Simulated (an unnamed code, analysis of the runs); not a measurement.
# Scatterers in a linear Fe chain, part 7 of 7

Wanted: T(E), conductance and thermopower of the chain with each of a few defects.

unnamed code; DFT RPBE, plane waves, PAW; relaxation of a chain's period (the session's first sound run).

So far, conductance of the junction (G₀): step 5 (transmission, 15 atoms, defect OH placed at the side, bridge site) 0.0482; step 7 (transmission, 14 atoms, defect C set into the chain) 0.535.

## 9. Transmission, 13 atoms, defect one atom moved sideways, not relaxed

This step: DFT RPBE, plane waves, PAW; transmission of a junction in a chain (unnamed code).

System of this step: linear Fe chain, one atom moved sideways, not relaxed. The cell holds 13 atoms: 13 Fe. Its edges and angles: a = 7.500 Å, b = 7.500 Å, c = 30.240 Å, α = 90.0°, β = 90.0°, γ = 90.0°. Regions: held atoms, 8 atoms (8 Fe); free atoms, 5 atoms (5 Fe). Vacuum lies along a and b. The structure's axis is c.

The transmission is computed for this geometry in the same way.

Contents of input.yaml:

```yaml
crystal:
  lattice:
    - [7.5, 0.0, 0.0]
    - [0.0, 7.5, 0.0]
    - [0.0, 0.0, 30.2395053134]
  atoms:
    - { symbol: Fe, position: [0.5, 0.5, 0.0], spin: 3.05 }
    - { symbol: Fe, position: [0.5, 0.5, 0.076923077], spin: 3.05 }
    - { symbol: Fe, position: [0.5, 0.5, 0.153846154], spin: 3.05 }
    - { symbol: Fe, position: [0.5, 0.5, 0.230769231], spin: 3.05 }
    - { symbol: Fe, position: [0.5, 0.5, 0.307692308], spin: 3.05 }
    - { symbol: Fe, position: [0.5, 0.5, 0.384615385], spin: 3.05 }
    - { symbol: Fe, position: [0.66, 0.5, 0.461538462], spin: 3.05 }
    - { symbol: Fe, position: [0.5, 0.5, 0.538461538], spin: 3.05 }
    - { symbol: Fe, position: [0.5, 0.5, 0.615384615], spin: 3.05 }
    - { symbol: Fe, position: [0.5, 0.5, 0.692307692], spin: 3.05 }
    - { symbol: Fe, position: [0.5, 0.5, 0.769230769], spin: 3.05 }
    - { symbol: Fe, position: [0.5, 0.5, 0.846153846], spin: 3.05 }
    - { symbol: Fe, position: [0.5, 0.5, 0.923076923], spin: 3.05 }
magnetization:
  spin_polarized: true
kpoints:
  mp_grid: { grid: [1, 1, 4] }
scf:
  occupations: { method: fermi_dirac, width: 0.05 }
hamiltonian:
  xc: rpbe
output:
  transmission:
    e_range: [-2, 2]
    de: 0.035
    kmesh: [1, 1]
    reduced_basis: true
    leads: [[12, 0]]
  dos: { projected: true, e_range: [-4, 3] }
  write_potential: true
  write_density: true
  volumetric_format: npy
```

Started as:

```bash
$ dft run input.yaml --threads 4 --pin off --max-ram 8192MiB --backend cpu --events-out ev --progress --plain --runs-dir out
```

Numbers of over 12 decimals in the logs are rounded to 6 here.

Output:

```text
[...]
Crystal: 13 atoms, lattice volume = 1700.972 Å³
Basis set: ecut = 420 eV, 33293 PW (Γ)
Bands: 149, of which v1, the nominal top of the filled ones, is band 104 counted from 1 (103 counted from 0)
Symmetry: 4 space group operations
[...]
k-points: 3 of 4
[...]
Starting moments: Σ|m| = 39.65 μB on 13 of 13 sites
[...]
SCF iter   1: F=—  HF=-58261.463174 eV  |F-HF|=—  |Δ(HF+E_count)|=         —  Δρ=3.00e-2 (↑3.00e-2 ↓1.91e-2)  dr2=2.04e1  dr2_m=6.12e0  M=44.805 μB ∫|m|=44.948 μB  β_m=0.30  ethr=3.10e-3  ⟨swp⟩=8.5  Hψ=3917  notcnv=0  defer=13
[...]
SCF iter  23: F=-58271.111205 eV  HF=-58271.111205 eV  |F-HF|=4.91e-8  |Δ(HF+E_count)|=   3.27e-8  Δρ=1.60e-6 (↑4.13e-7 ↓1.60e-6)  dr2=5.59e-8  dr2_m=7.57e-9  M=43.648 μB ∫|m|=44.138 μB  ethr=1.91e-11  ⟨swp⟩=12.5  Hψ=4594  notcnv=0
SCF 1 converged in 23 iterations: F = -58271.111205 eV  dr2 = 5.59e-8
[...]
transmission: 76 of 456 steps passed
transmission: 114 of 456 steps passed
[...]
transmission: 456 of 456 steps passed
Symmetry: 2 space group operations
[...]
SCF iter  10: F=-58271.145434 eV  HF=-58271.145434 eV  |F-HF|=1.22e-8  |Δ(HF+E_count)|=  2.91e-11  Δρ=5.32e-7 (↑5.87e-8 ↓5.32e-7)  dr2=1.30e-8  dr2_m=1.09e-9  M=43.632 μB ∫|m|=44.128 μB  ethr=6.24e-12  ⟨swp⟩=1.0  Hψ=2206  notcnv=0
SCF 2 converged in 10 iterations: F = -58271.145434 eV  dr2 = 1.30e-8
[...]
SCF iter   2: F=-58271.145434 eV  HF=-58271.145434 eV  |F-HF|=1.38e-8  |Δ(HF+E_count)|=  2.47e-10  Δρ=4.92e-7 (↑7.89e-8 ↓4.92e-7)  dr2=1.43e-8  dr2_m=7.18e-10  M=43.632 μB ∫|m|=44.128 μB  ethr=6.20e-12  ⟨swp⟩=6.5  Hψ=2099  notcnv=0
SCF 3 converged in 2 iterations: F = -58271.145434 eV  dr2 = 1.43e-8
transmission: 76 of 456 steps passed
transmission: 114 of 456 steps passed
[...]
transmission: 456 of 456 steps passed
[...]
SCF iter   3: F=—  HF=-58271.011313 eV  |F-HF|=—  |Δ(HF+E_count)|=    3.16e0  Δρ=8.14e-3 (↑2.26e-3 ↓8.14e-3)  dr2=4.98e0  dr2_m=2.42e-1  M=36.803 μB ∫|m|=44.256 μB  ethr=4.08e-6  ⟨swp⟩=1.0  Hψ=3392  notcnv=0
an SCF towards the filling of the open d shells in which the orbitals that avoid the neighbouring atoms hold both spins ahead of the others, with 2 of the crystal's symmetry operations given up, reached no lower state that the run goes on to. This is no proof of a minimum
k-points: 3 of 4 (time reversal used)
[...]
SCF iter   4: F=—  HF=-58271.131155 eV  |F-HF|=—  |Δ(HF+E_count)|=   7.58e-4  Δρ=1.86e-4 (↑1.79e-5 ↓1.86e-4)  dr2=2.79e-3  dr2_m=1.22e-4  M=43.630 μB ∫|m|=44.089 μB  ethr=4.81e-7  ⟨swp⟩=1.0  Hψ=2153  notcnv=0
an SCF from an earlier converged SCF that another search, or another magnetic order, replaced, along what its orbitals showed of its open shells (or to have them read), with 2 of the crystal's symmetry operations given up, reached no lower state that the run goes on to. This is no proof of a minimum
Symmetry: 1 space group operations
[...]
SCF iter   4: F=—  HF=-58271.144628 eV  |F-HF|=—  |Δ(HF+E_count)|=   1.52e-2  Δρ=6.37e-4 (↑8.52e-5 ↓6.37e-4)  dr2=2.47e-2  dr2_m=1.42e-3  M=43.635 μB ∫|m|=44.137 μB  ethr=4.81e-7  ⟨swp⟩=1.0  Hψ=2567  notcnv=0
[...]
SCF converged after 2 iterations
[...]
Magnetization: 43.6317 μB (125.8158 up, 82.1842 down)
Absolute magnetization: 44.1281 μB (∫|ρ↑−ρ↓|, with the PAW one-centre terms)
[...]
Per-site moments (μB) at R_I (Å): [(3.036377, 0.959523), (3.027082, 0.959523), (3.038097, 0.959523), (3.026590, 0.959523), (3.025255, 0.959523), (3.045617, 0.959523), (3.158288, 1.079680), (3.045617, 0.959523), (3.025255, 0.959523), (3.026590, 0.959523), (3.038097, 0.959523), (3.027082, 0.959523), (3.036377, 0.959523)]
Free energy (F): -58271.145434 eV
[...]
Internal energy: -58270.954367 eV  (E = F + TS)
E sigma→0 (E₀):  -58271.049901 eV
Entropy (-TS):   -0.191067 eV (-14.697 meV/atom)
Fermi energy:    -1.680862 eV
[...]
--- Band table (eV; the first three rows and the last of 6) ---
  k-point 0 ↑: bands = [... 100 lower, -4.1443, -4.0836, -3.9869, -3.9619, -3.9331, -3.9137, -3.8475, -3.7865, ... 41 higher]
  k-point 1 ↑: bands = [... 100 lower, -4.1362, -4.1062, -4.0195, -3.9500, -3.9091, -3.8982, -3.8150, -3.7350, ... 41 higher]
  k-point 2 ↑: bands = [... 100 lower, -4.0983, -4.0976, -4.0773, -3.9888, -3.8297, -3.8234, -3.8187, -3.7918, ... 41 higher]
  k-point 2 ↓: bands = [... 100 lower, -1.0911, -1.0862, -1.0654, -1.0197, -0.9902, -0.9797, -0.9557, -0.9217, ... 41 higher]
--- Transmission ---
  basis      : 497 plane waves across, 38 finite elements along
  points     : 1, standing for a mesh of 1 x 1
[...]
filled         : 27.5 meV over the level at which it is neutral
    channels       : 1.000000e0 up, 5.000000e0 down
[...]
junction   : crystal 0 to crystal 0, -0.47 to 27.45 Å
    transmission   : 8.677367e-1 up, 6.590919e-1 down
[...]
conductance    : 1.1245e14 S/m² at 300 K (1.0422e14 on every other energy)
[...]
resistance     : 1.9580e-3 Ω µm² beyond half of each lead's own
```

Wall time 6.8 min (4 threads of AMD EPYC 9R45, shared host); peak memory 5.5 GiB; 25 min of CPU time.

Numbers from this step:

```
energy at zero smearing                                       : -58271.0499 eV
total moment                                                  : 43.63 μB
absolute moment                                               : 44.13 μB
transmission at the energy nearest the Fermi level, spin up   : 0.8677
transmission at the energy nearest the Fermi level, spin down : 0.6591
step of the lead's Hamiltonian                                : 9.3 meV
conductance of the junction                                   : 0.8164 G₀
```

The transmission by energy, zero at the Fermi level:

| energy (eV) | spin up | spin down |
| --- | --- | --- |
| -2.00 | 2.09 | 0.954 |
| -1.90 | 1.74 | 0.968 |
| -1.79 | 1.45 | 0.980 |
| -1.69 | 1.34 | 0.990 |
| -1.58 | 1.25 | 0.996 |
| -1.48 | 1.15 | 0.999 |
| -1.37 | 1.05 | 1.000 |
| -1.23 | 0.996 | 0.998 |
| -1.12 | 1.000 | 0.996 |
| -1.02 | 0.998 | 1.01 |
| -0.92 | 0.996 | 1.03 |
| -0.81 | 0.992 | 1.06 |
| -0.70 | 0.987 | 1.12 |
| -0.60 | 0.978 | 1.19 |
| -0.49 | 0.967 | 1.31 |
| -0.39 | 0.952 | 2.09 |
| -0.28 | 0.933 | 2.61 |
| -0.18 | 0.910 | 2.06 |
| -0.07 | 0.885 | 1.27 |
| -0.01 | 0.868 | 0.659 |
| 0.07 | 0.850 | 0.724 |
| 0.17 | 0.822 | 0.827 |
| 0.28 | 0.794 | 0.944 |
| 0.38 | 0.765 | 1.70 |
| 0.48 | 0.735 | 2.21 |
| 0.59 | 0.703 | 2.62 |
| 0.69 | 0.665 | 2.37 |
| 0.80 | 0.618 | 2.54 |
| 0.91 | 0.557 | 2.53 |
| 1.01 | 0.474 | 2.40 |
| 1.11 | 0.357 | 1.92 |
| 1.22 | 0.200 | 1.71 |
| 1.36 | 5.8e-4 | 1.57 |
| 1.47 | 2.18 | 1.48 |
| 1.57 | 2.50 | 1.31 |
| 1.68 | 2.70 | 0.976 |
| 1.78 | 2.82 | 0.432 |
| 1.89 | 2.89 | 0.145 |
| 1.99 | 2.93 | 2.14 |

The open channels of the lead by energy, zero at the Fermi level:

| energy (eV) | spin up | spin down |
| --- | --- | --- |
| -2.000 | 4 | 1 |
| -1.895 | 4 | 1 |
| -1.790 | 4 | 1 |
| -1.685 | 4 | 1 |
| -1.615 | 4 | 1 |
| -1.510 | 4 | 1 |
| -1.405 | 4 | 1 |
| -1.300 | 3 | 1 |
| -1.195 | 1 | 1 |
| -1.090 | 1 | 3 |
| -0.985 | 1 | 3 |
| -0.915 | 1 | 3 |
| -0.810 | 1 | 3 |
| -0.705 | 1 | 3 |
| -0.600 | 1 | 3 |
| -0.495 | 1 | 4 |
| -0.390 | 1 | 4 |
| -0.285 | 1 | 4 |
| -0.215 | 1 | 4 |
| -0.110 | 1 | 5 |
| -0.005 | 1 | 5 |
| 0.100 | 1 | 3 |
| 0.205 | 1 | 3 |
| 0.310 | 1 | 3 |
| 0.415 | 1 | 6 |
| 0.485 | 1 | 4 |
| 0.590 | 1 | 6 |
| 0.695 | 1 | 5 |
| 0.800 | 1 | 5 |
| 0.905 | 1 | 5 |
| 1.010 | 1 | 5 |
| 1.115 | 1 | 4 |
| 1.185 | 1 | 4 |
| 1.290 | 1 | 4 |
| 1.395 | 2 | 4 |
| 1.500 | 3 | 4 |
| 1.605 | 3 | 4 |
| 1.710 | 3 | 2 |
| 1.815 | 3 | 1 |
| 1.885 | 3 | 1 |

Projected DOS an atom over height of the atomic layer and energy from the Fermi level. Layers: Fe Fe Fe Fe Fe Fe Fe Fe Fe Fe Fe Fe Fe (hydrogen named only where alone); broadened by a Gaussian of 0.15 eV, since few k-points sample the long cell.

Values in states/eV, 22 rows by 13 columns, each cell a mean:
```
0.99 1.06 1.02 1.09 1.30 1.25 1.26 1.25 1.30 1.09 1.02 1.06 0.99
1.62 1.51 1.50 1.54 1.80 1.77 2.23 1.77 1.80 1.54 1.50 1.51 1.62
2.07 2.07 2.03 2.05 2.11 2.30 3.01 2.30 2.11 2.05 2.03 2.07 2.07
2.64 2.84 2.71 2.81 2.53 3.16 3.21 3.16 2.53 2.81 2.71 2.84 2.64
2.80 2.80 2.85 2.73 2.70 2.96 2.21 2.96 2.70 2.73 2.85 2.80 2.80
2.12 1.99 2.11 1.85 1.90 1.64 1.43 1.64 1.90 1.85 2.11 1.99 2.12
1.94 1.95 1.89 1.98 1.82 1.82 2.39 1.82 1.82 1.98 1.89 1.95 1.94
1.63 1.56 1.64 1.68 1.51 2.03 2.61 2.03 1.51 1.68 1.64 1.56 1.63
1.22 1.23 1.33 1.07 1.40 1.69 1.45 1.69 1.40 1.07 1.33 1.23 1.22
1.36 1.40 1.28 1.48 1.72 1.29 0.75 1.29 1.72 1.48 1.28 1.40 1.36
1.89 1.88 1.88 1.93 1.47 0.86 0.53 0.86 1.47 1.93 1.88 1.88 1.89
1.81 1.90 1.90 2.13 1.86 1.06 0.67 1.06 1.86 2.13 1.90 1.90 1.81
1.59 1.57 1.32 1.52 2.08 1.61 1.19 1.61 2.08 1.52 1.32 1.57 1.59
1.28 1.47 1.36 1.04 1.34 1.91 2.25 1.91 1.34 1.04 1.36 1.47 1.28
1.39 1.20 1.46 1.43 1.07 2.11 3.29 2.11 1.07 1.43 1.46 1.20 1.39
1.74 1.82 1.80 1.90 1.77 2.30 2.98 2.30 1.77 1.90 1.80 1.82 1.74
2.83 2.89 2.79 2.75 2.73 2.40 2.68 2.40 2.73 2.75 2.79 2.89 2.83
3.75 3.63 3.68 3.68 3.84 3.38 4.18 3.38 3.84 3.68 3.68 3.63 3.75
4.22 4.23 4.25 4.32 4.29 4.74 4.09 4.74 4.29 4.32 4.25 4.23 4.22
2.93 2.71 2.93 2.77 2.62 2.64 1.58 2.64 2.62 2.77 2.93 2.71 2.93
0.78 0.75 0.86 0.64 0.61 0.68 0.48 0.68 0.61 0.64 0.86 0.75 0.78
0.13 0.42 0.26 0.05 0.33 0.42 0.25 0.42 0.33 0.05 0.26 0.42 0.13
```
Columns: height of the atomic layer (Å) from 1.2e-9 to 27.9; rows upwards: energy from the Fermi level (eV) from -3.98 to 1.47.

Site moment by atom:

| atom | site moment (μB) |
| --- | --- |
| Fe1 | 3.04 |
| Fe2 | 3.03 |
| Fe3 | 3.04 |
| Fe4 | 3.03 |
| Fe5 | 3.03 |
| Fe6 | 3.05 |
| Fe7 | 3.16 |
| Fe8 | 3.05 |
| Fe9 | 3.03 |
| Fe10 | 3.03 |
| Fe11 | 3.04 |
| Fe12 | 3.03 |
| Fe13 | 3.04 |

The conductance is 0.816 G₀, with 1 spin-up and 5 spin-down channels open in the lead. The lead's Hamiltonian steps by 9.3 meV, which the program lets pass, though it counts in the error estimate. The largest term of the program's error estimate is 8 %.

## 10. Conductance and thermopower from T(E), 13 atoms

This step: Landauer integrals over the computed T(E), interpolated linearly between its energies (analysis of the runs above).

This step gave:

```
conductance at 300 K, interpolated from T(E) : 0.8223 G₀
thermopower at 300 K                         : 15.73 μV/K
Lorenz number over L0                        : 1.131
spin polarisation of the transmission        : 13.82 %
```

T(E) held rigid; rough near sharp steps of T(E). The conductance at 300 K by shift of the leads' level:

shift of the leads' level (eV), conductance at 300 K (G₀) and a bar from the least value:
```
    -1.65       1.15 ###########
    -1.55       1.11 ##########
    -1.45       1.06 #########
    -1.40       1.04 ########
    -1.30       1.00 #######
    -1.20       1.00 #######
    -1.10       1.00 #######
    -1.05       1.00 #######
    -0.95       1.01 #######
    -0.85       1.02 ########
    -0.75       1.04 ########
    -0.65       1.07 #########
    -0.60       1.08 #########
    -0.50       1.09 ##########
    -0.40       1.31 ###############
    -0.30       1.69 #########################
    -0.20       1.55 ######################
    -0.15       1.38 #################
    -0.05       0.97 ######
     0.05       0.79 ##
     0.15       0.72 
     0.20       0.74 
     0.30       0.87 ####
     0.40       1.27 ##############
     0.50       1.47 ####################
     0.60       1.60 #######################
     0.65       1.55 ######################
     0.75       1.55 ######################
     0.85       1.56 ######################
     0.95       1.50 ####################
     1.05       1.33 ################
     1.10       1.20 ############
     1.20       0.99 #######
     1.30       0.88 ####
     1.40       1.29 ###############
     1.45       1.67 #########################
     1.55       1.87 ##############################
     1.65       1.86 ##############################
```

T(E) held rigid; rough near sharp steps of T(E). Thermopower at 300 K against shift of the leads' level:

shift of the leads' level (eV), thermopower at 300 K (μV/K) and a bar from the least value:
```
     -1.6        2.8 #######################
     -1.4        2.9 #######################
     -1.2       -0.4 ######################
     -1.0       -0.5 ######################
     -0.8       -1.6 #####################
     -0.6       -1.5 #####################
     -0.4      -28.0 #######
     -0.2       14.2 #############################
      0.0       15.7 ##############################
      0.2       -3.1 ####################
      0.4      -20.5 ###########
      0.6        1.6 #######################
      0.8       -0.6 ######################
      1.0        8.4 ##########################
      1.2       11.6 ############################
      1.4      -42.1 
      1.6        0.7 ######################
```

The two levels move by half the bias each and T(E) is held rigid. Current from the zero-bias T(E) against bias:

| bias (V) | current from the zero-bias T(E) (μA) |
| --- | --- |
| 0.000 | 0 |
| 0.100 | 6.52 |
| 0.200 | 13.7 |
| 0.300 | 21.5 |
| 0.400 | 30.0 |
| 0.500 | 39.2 |
| 0.600 | 48.9 |
| 0.700 | 59.0 |
| 0.800 | 69.2 |
| 0.900 | 79.0 |
| 1.000 | 88.8 |
| 1.100 | 98.9 |
| 1.200 | 109 |
| 1.300 | 120 |
| 1.400 | 130 |
| 1.500 | 140 |
| 1.600 | 150 |
| 1.700 | 160 |
| 1.800 | 170 |
| 1.900 | 180 |
| 2.000 | 189 |

The thermopower is 15.7 μV/K. The Lorenz ratio is 1.13, where the Wiedemann-Franz law gives 1. Moving the level by up to 0.1 eV either way gives 4.1 to 28 μV/K.

## 11. The same system on other settings

This step: DFT RPBE, plane waves, PAW; transmission of a junction in a chain; changed: output.transmission.e_range = [1, -1], scf.max_iter = 100 (unnamed code).

System of this step: linear Fe chain, OH placed at the side, bridge site. The cell holds 15 atoms: 13 Fe, 1 O and 1 H. Its edges and angles: a = 7.500 Å, b = 7.500 Å, c = 30.240 Å, α = 90.0°, β = 90.0°, γ = 90.0°. Regions: held atoms, 7 atoms (7 Fe); free atoms, 8 atoms (6 Fe, 1 O and 1 H). Vacuum lies along a and b. The structure's axis is c.

The input of the transmission run (OH placed at the side, bridge site) is made doubtful on purpose. The ELF is not written this time.

Contents of input.yaml:

```yaml
crystal:
  lattice:
    - [7.5, 0.0, 0.0]
    - [0.0, 7.5, 0.0]
    - [0.0, 0.0, 30.2395053134]
  atoms:
    - { symbol: Fe, position: [0.5, 0.5, 0.0], spin: 3.05 }
    - { symbol: Fe, position: [0.5, 0.5, 0.076923077], spin: 3.05 }
    - { symbol: Fe, position: [0.5, 0.5, 0.153846154], spin: 3.05 }
    - { symbol: Fe, position: [0.5, 0.5, 0.230769231], spin: 3.05 }
    - { symbol: Fe, position: [0.5, 0.5450618385, 0.3026508009], spin: 3.02 }
    - { symbol: Fe, position: [0.5, 0.5545296476, 0.4060933432], spin: 2.94 }
    - { symbol: Fe, position: [0.5, 0.5780624061, 0.4764316478], spin: 2.88 }
    - { symbol: Fe, position: [0.5, 0.5021268934, 0.6007335611], spin: 2.91 }
    - { symbol: Fe, position: [0.5, 0.5315162524, 0.6795006776], spin: 2.93 }
    - { symbol: Fe, position: [0.5, 0.7511258197, 0.732185016], spin: 2.79 }
    - { symbol: Fe, position: [0.5, 0.5, 0.769230769], spin: 3.05 }
    - { symbol: Fe, position: [0.5, 0.5, 0.846153846], spin: 3.05 }
    - { symbol: Fe, position: [0.5, 0.5, 0.923076923], spin: 3.05 }
    - { symbol: O, position: [0.5, 0.6267498582, 0.5433663804] }
    - { symbol: H, position: [0.5, 0.7554436767, 0.547797265] }
magnetization:
  spin_polarized: true
kpoints:
  mp_grid: { grid: [1, 1, 4] }
scf:
  occupations: { method: fermi_dirac, width: 0.05 }
  max_iter: 100
hamiltonian:
  xc: rpbe
output:
  transmission:
    e_range: [1, -1]
    de: 0.035
    kmesh: [1, 1]
    reduced_basis: true
    leads: [[12, 0]]
  dos: { projected: true, e_range: [-4, 3] }
  write_potential: true
  write_density: true
  volumetric_format: npy
```

Output:

```text
Error: invalid value for `output.transmission.e_range`: [1, -1] eV must be finite with min < max
```

Elapsed: 0.06 s, on 4 threads; peak memory 0.11 GiB.

The input was rejected at the start.

The program's message: “Error: invalid value for `output.transmission.e_range`: [1, -1] eV must be finite with min < max”

The change that led to it: output.transmission.e_range = [1, -1].

## 12. Results

| Item | Value |
| --- | --- |
| conductance of the perfect wire | 3.00 G₀ |
| conductance, OH placed at the side, bridge site | 0.0482 G₀ |
| conductance, C set into the chain | 0.535 G₀ |
| thermopower, C set into the chain | 8.03 μV/K |
| spin polarisation of T at the Fermi level, C set into the chain | 76.0 % |
| conductance, one atom moved sideways, not relaxed | 0.816 G₀ |
| thermopower, one atom moved sideways, not relaxed | 15.7 μV/K |

What this shows: The lowest conductance comes with OH placed at the side, bridge site (0.0482 G₀) and the highest with one atom moved sideways, not relaxed (0.816 G₀). With OH placed at the side, bridge site, 2 % of the conductance of that run's own lead (2.94 G₀) is left, so it blocks most of the current. A plain interpolation of the computed T(E) gives 0.0426 G₀ for that run; the program's 0.0482 G₀ comes from its own average, which also places band edges between the computed energies. With C set into the chain, 19 % of the conductance of that run's own lead (2.82 G₀) is left, so it blocks most of the current. With one atom moved sideways, not relaxed, 31 % of the conductance of that run's own lead (2.64 G₀) is left, but 27 % of the perfect wire's own run (3.00 G₀): the two leads differ, so the share is not well defined. Transport is coherent and elastic here: the atoms are frozen, so scattering by vibrations plays no part. With OH placed at the side, bridge site several atoms of the wire itself moved far in the relaxation, so the changed stretch between the held leads may scatter as well as the defect. Adsorbates are named by the site where they were placed; the distances after each relaxation show where they ended. The free region is short: held atoms still bear up to 0.8 eV/Å after a relaxation. No search over magnetic orders was made; another may lie lower. In 1 run the program finds the step of the lead's Hamiltonian too large, so longer leads may change the transmission. One term of the program's error estimate for a conductance, of a junction or of the perfect wire, reaches 25 % in this session. For the perfect chain only parallel moments were started; its antiparallel and spiral orders were not tested. The lead's cell of one atom keeps the chain straight and evenly spaced; a zigzag or dimerised form may lie lower.

[Logs are printed without paths, hosts, clocks, repeated set-up lines and the standing remarks that a program may print on its own settings, such as how far it seeks lower states.]

[Hosts, paths, dates, database ids (printed as entryN), source tags and the programs' standing remarks are cut or masked in the printed files.]
